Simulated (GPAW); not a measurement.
# A GW run on TlSe (GaSe-type monolayer) in GPAW, with inputs changed

A base run on TlSe (GaSe-type monolayer), then changed inputs.

Program: GPAW 26.7.0. Level of theory: LDA and many-body steps on it, plane waves. Results are calculated unless marked as measured.

**1. The starting structure**

The cell holds 4 atoms: 2 Tl and 2 Se. Its edges and angles: a = 4.047 Å, b = 4.047 Å, c = 16.100 Å, α = 90.0°, β = 90.0°, γ = 120.0°. Vacuum lies along c.

Coordinates:

```xyz
4
Lattice="4.0468 0.0000 0.0000 -2.0234 3.5046 0.0000 0.0000 0.0000 16.1000" Properties=species:S:1:pos:R:3
Tl    0.0000    2.3364    9.4386
Tl    0.0000    2.3364    6.6614
Se    2.0234    1.1682   10.7440
Se    2.0234    1.1682    5.3560
```

The structure was relaxed with LDA. The runs that relaxed it are not among those shown. Spin-orbit coupling is left out unless a step names it.

**2. Base**

This step: GPAW 26.7.0; G0W0 on LDA, plane waves, PAW.

Now the one-shot GW correction: screening in the RPA, then the self-energy of the levels asked for.

Input file run.py:

```python
import json
import numpy as np
from gpaw.mpi import world
from gpaw.response.g0w0 import G0W0

gw = G0W0('full.gpw',
    filename='gw',
    kpts=[0, 1],
    bands=(17, 21),
    ecut=18,
    nbands=39,
    truncation='2D',
    integrate_gamma='sphere',
    q0_correction=True,
    frequencies={'type': 'nonlinear', 'domega0': 0.15, 'omega2': 15.0},
    eta=0.1,
    nblocksmax=True)
gw.calculate()
res = {mode: {k: v for k, v in r.items() if k != 'sigma_eskwn'}
       for mode, r in gw.all_results.items()}

if world.rank == 0:
    with open('result.json', 'w') as f:
        json.dump(res, f, default=lambda x: x.tolist())
```

Run with:

```bash
$ mpirun -n 8 gpaw python run.py
```

Numbers of over 12 decimals in the logs are rounded to 6 here.

Output:

```text
Using integrator: PointIntegrator
NonLinearFrequencyDescriptor(from 0.000 to 26.047 eV, 102 points)
Nonperiodic BCs:  [False False  True]
Using integrator: PointIntegrator
NonLinearFrequencyDescriptor(from 0.000 to 26.047 eV, 102 points)
Nonperiodic BCs:  [False False  True]
Applying analytical 2D correction to W:
    Evaluating Gamma point contribution to W on a 25x25x1 grid
  ___  _ _ _
 |   || | | |
 | | || | | |
 |__ ||_____|
 |___|

BZ k-points: Symmetries present (total): 12

  [... matrices ...]
36 k-points: 6 x 6 x 1 Monkhorst-Pack grid + [1/12,1/12,0.000000]
7 k-points in the irreducible part of the Brillouin zone
       k-points in crystal coordinates                weights
   0:     0.00000000    0.00000000    0.00000000          1/36
   1:     0.16666667    0.00000000    0.00000000          6/36
   2:     0.33333333   -0.16666667    0.00000000          6/36
   3:     0.33333333    0.00000000    0.00000000          6/36
   4:     0.33333333    0.33333333    0.00000000          2/36
   5:     0.50000000    0.33333333    0.00000000         12/36
   6:     0.50000000    0.50000000    0.00000000          3/36

Distributing spins, k-points and bands (1 x 2 x 4) over 2 processes
Number of blocks: 4

Quasi particle states:
k-points (IBZ indices): [0, 1]
Band range: (17, 21)
  [... matrices ...]
Computational parameters:
Plane wave cut-off: 18 eV
Number of bands: 39
Coulomb cutoff: 2D
Broadening: 0.1 eV

fxc modes: GW
Kernel: RPA
Using full-frequency real axis integration
Summing all q:

Calculating screened Coulomb potential
2D Coulomb truncation
NonLinearFrequencyDescriptor(from 0.000 to 26.047 eV, 102 points)
Removing empty qpoint cache files...

Calculating chi0 body with:
    Ground state adapter containing:
    Number of spins: 1
    Number of kpoints: 36
    Number of irreducible kpoints: 7
    Number of completely occupied states: 19
    Number of partially occupied states: 19
    Occupied states memory: 9.27734375 M / cpu

    Linear response parametrization:
    q_c: [1.3877787807814457e-17, 1.3877787807814457e-17, 0.0]
    Number of frequency points: 102
    Planewave cutoff: 18.0
    Number of bands: 39
    Number of planewaves: 53
    Broadening (eta): 0.1
    comm.size: 8
    kncomm.size: 2
    blockcomm.size: 4

    Memory estimate of potentially large arrays:
        chi0_wGG: 1.092979 M / cpu
Integrating chi0 body.

Symmetries of q_c:
    Direct symmetries (Uq -> q): 12
    Indirect symmetries (TUq -> q): 12
In total 24 allowed symmetries.

  [... matrices ...]
7 groups of equivalent kpoints. 80.555556% reduction.

Integral kind: spectral function
Integrating chi0 head and wings.

Symmetries of q_c:
    Direct symmetries (Uq -> q): 12
    Indirect symmetries (TUq -> q): 12
In total 24 allowed symmetries.

  [... matrices ...]
7 groups of equivalent kpoints. 80.555556% reduction.

Integral kind: spectral function wings

Calculating chi0 body with:
    Ground state adapter containing:
    Number of spins: 1
    Number of kpoints: 36
    Number of irreducible kpoints: 7
    Number of completely occupied states: 19
    Number of partially occupied states: 19
[... the further q-points ...]

Results:
f:      Occupation numbers
eps:     KS-eigenvalues [eV]
vxc:     KS vxc [eV]
exx:     Exact exchange [eV]
sigma:   Self-energies [eV]
dsigma:  Self-energy derivatives
Z:       Renormalization factors
qp:      QP-energies [eV]

k-point 0 (0): (0.000, 0.000, 0.000)                GW
band       f     eps     vxc     exx   sigma  dsigma       Z      qp
                                                                   GW
  17   1.000  -1.042 -16.516 -18.291   2.439  -0.386   0.722  -0.563
  18   1.000  -0.909 -14.151 -15.692   1.940  -0.380   0.725  -0.621
  19   0.000   0.038 -14.432 -11.557  -0.911  -0.339   0.747   1.506
  20   0.000   1.587 -12.948  -8.901  -1.865  -0.308   0.765   3.255

k-point 1 (1): (0.167, 0.000, 0.000)                GW
band       f     eps     vxc     exx   sigma  dsigma       Z      qp
                                                                   GW
  17   1.000  -1.317 -16.215 -18.120   2.509  -0.389   0.720  -0.882
  18   1.000  -0.838 -14.496 -16.031   2.026  -0.371   0.729  -0.480
  19   0.000   0.920 -15.758 -12.378  -1.077  -0.355   0.738   2.621
  20   0.000   2.414 -12.899  -8.640  -2.048  -0.333   0.750   4.072
```

Run time: 23 s. Hardware: 8 MPI ranks of Arm Neoverse N1, shared host; peak memory 2.9 GiB.

Numbers from this step:

```yaml
g0w0_gap_on_the_points_computed: 1.986 eV
least_direct_g0w0_gap_on_the_computed_points: 2.068 eV
z_at_the_valence_top: 0.7295
z_at_the_conduction_bottom: 0.7470
starting_gap_on_the_mesh: 0.8763 eV
k_of_the_valence_top: 0.1667, 0, 0
k_of_the_conduction_bottom: 0, 0, 0
```

The gap on the mesh goes from 0.88 eV to 1.99 eV, a correction of +1.11 eV.

**3. Bands and relbands together**

run.py, as its differences from that of step 2:

```diff
@@ -9,4 +9,4 @@
     bands=(17, 21),
-    ecut=18,
-    nbands=39,
+    ecut=24,
+    nbands=60,
     truncation='2D',
@@ -16,3 +16,4 @@
     eta=0.1,
-    nblocksmax=True)
+    nblocksmax=True,
+    relbands=(-1, 1))
 gw.calculate()
```

Run with:

```bash
$ mpirun -n 8 gpaw python run.py
```

Output:

```text
Using integrator: PointIntegrator
NonLinearFrequencyDescriptor(from 0.000 to 32.399 eV, 115 points)
Nonperiodic BCs:  [False False  True]
Using integrator: PointIntegrator
NonLinearFrequencyDescriptor(from 0.000 to 32.399 eV, 115 points)
Nonperiodic BCs:  [False False  True]

--- the script ended with ---
ValueError: Use bands or relbands!
```

Elapsed: 14 s, on 8 MPI ranks; peak memory 1.4 GiB.

The run stopped with an error after 14 s.

The program's words: ValueError: Use bands or relbands!

The fault put into this input: bands and relbands together.

**4. Side by side**

Times are wall times on 8 MPI ranks of Arm Neoverse N1, shared host, good to a factor of about two.

| run | mesh | bands | screening cutoff (eV) | DFT gap (eV) | gap on the mesh (eV) | direct (eV) | time |
| --- | --- | --- | --- | --- | --- | --- | --- |
| base | 6×6×1 | 39 | 18 | 0.876 | 1.986 | 2.068 | 23 s |

**5. Outcome**

* base: 1.986 eV
* known limits: not at the basis limit; no spin-orbit coupling

Bands and cutoff are finite, so the gap is not at the basis limit. The miss can reach some tenths of an eV and take either sign; the mesh is an error of its own. These stock PAW sets were not made for GW; the filled d or f shell of Se lies in the frozen core, which bears on start and correction. In the G0W0 run levels were corrected at 2 k points alone, so a gap called «on the mesh» is the least over those, and an edge elsewhere would be missed. Mesh or cutoff lie under what a gap needs, so these runs test behaviour and cost; their gaps are not to be quoted. Where an edge is built on 6p states of lead, bismuth or thallium, scalar-relativistic gaps usually stand too wide, by a few tenths to over one eV. The many-body steps are scalar-relativistic: spin-orbit coupling is not in them.

[Paths, hosts, dates, memory and timing lines, banners, echoed tables and standing remarks are left out of the program output.]

[Logs are printed without paths, hosts, clocks, repeated set-up lines and the standing remarks that a program may print on its own settings, such as how far it seeks lower states.]

[Runs of the session that timed out or met a known fault of the program may be left out.]

[Hosts, paths, dates, database ids (printed as entryN), source tags and the programs' standing remarks are cut or masked in the printed files.]
